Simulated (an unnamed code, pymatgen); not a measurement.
## Powder indexing, worked

Radiation: Mo Kα (mean) X-rays, λ = 0.71073 Å. One phase. Its formula is CaTi2Ga2.

Simulated with pymatgen: kinematic powder X-ray diffraction, neutral independent atoms without anomalous dispersion, Lorentz-polarisation factor of an unpolarised beam without monochromator; isotropic B of 0.86 Å² (Ga), 0.94 Å² (Ti) and 0.82 Å² (Ca). Listed are the 25 strongest lines between 2° and 30°, the first 20.

| 2θ (°) | d (Å) | I |
| --- | --- | --- |
| 10.435 | 3.9077 | 35.8 |
| 10.436 | 3.9074 | 35.9 |
| 13.969 | 2.9224 | 15.0 |
| 13.996 | 2.9168 | 14.9 |
| 14.152 | 2.8848 | 36.6 |
| 14.154 | 2.8844 | 36.6 |
| 15.522 | 2.6315 | 36.9 |
| 15.524 | 2.6311 | 37.0 |
| 15.548 | 2.6272 | 73.6 |
| 19.471 | 2.1015 | 22.5 |
| 19.474 | 2.1012 | 22.5 |
| 19.492 | 2.0993 | 44.8 |
| 19.605 | 2.0873 | 45.0 |
| 19.607 | 2.0871 | 44.9 |
| 19.824 | 2.0645 | 100.0 |
| 20.307 | 2.0158 | 12.2 |
| 27.189 | 1.5119 | 11.0 |
| 28.007 | 1.4686 | 13.9 |
| 28.011 | 1.4684 | 13.9 |
| 28.036 | 1.4671 | 13.8 |

**Task.** Index the lines, give the cell and say what the absences tell of the space group.

A cell with monoclinic axes accounts for every line: 1/d² = h²a*² + k²b*² + l²c*² + 2hl a*c* cos β*. Least squares over the listed lines gives a*² = 0.036104, b*² = 0.029386, c*² = 0.027343 and 2a*c* cos β* = 0.027334 Å⁻².

```
2θ (°)  1/d² obs     hkl  1/d² calc
10.435   0.06548     110    0.06549
10.436   0.06550  1 1 -1    0.06550
13.969   0.11709  2 0 -1    0.11709
13.996   0.11754     020    0.11754
14.152   0.12016     111    0.12017
14.154   0.12020  1 1 -2    0.12019
15.522   0.14441     200    0.14441
15.524   0.14444  2 0 -2    0.14445
15.548   0.14489     021    0.14489
19.471   0.22643     201    0.22643
19.474   0.22650  2 0 -3    0.22650
19.492   0.22692     022    0.22692
19.605   0.22953     112    0.22953
19.607   0.22958  1 1 -3    0.22958
19.824   0.23463  2 2 -1    0.23463
20.307   0.24609     003    0.24609
27.189   0.43749     004    0.43749
28.007   0.46368     311    0.46366
28.011   0.46380  3 1 -4    0.46380
28.036   0.46462     132    0.46462
```

Cell: a = 5.8448 Å, b = 5.8335 Å, c = 6.7162 Å, β = 115.78°; volume 206.2 Å³. Other choices of a and c in the same plane describe the same lattice.

All indices obey h+k=2n, so the lattice is C-centred (C). The space group sets no further condition on zones or rows. Absences alone leave C2, Cm and C2/m; intensities must choose among them.

In the model, 2 formula units of CaTi2Ga2 fill the cell, 20.6 Å³ a site, density 4.43 g/cm³.

The pattern was computed from this structure, CaTi₂Ga₂, C2/m (no. 12):

| site | atom | x | y | z |
| --- | --- | --- | --- | --- |
| 4i | Ga | 0.6069 | 0 | 0.2138 |
| 4h | Ti | 0 | 0.7501 | 1/2 |
| 2a | Ca | 0 | 0 | 0 |

The structure is made up (other elements in a known structure type) and was relaxed with DFT (PBE) in that symmetry; it need not be stable.

Measured cost of the runs behind these results (CaTi2Ga2), all on 4 threads of Arm Neoverse V1, shared host:

| program | run | level | atoms | k-mesh | cutoff | wall time |
| --- | --- | --- | --- | --- | --- | --- |
| pymatgen | X-ray powder pattern | – | – | – | – | 1.8 s |
| unnamed code | cell relaxation | PBE | 5 | 7×7×5 | 420 eV | 42 s |

[Logs are printed without paths, hosts, clocks, repeated set-up lines and the standing remarks that a program may print on its own settings, such as how far it seeks lower states.]

[A formula made up here can match a known compound.]
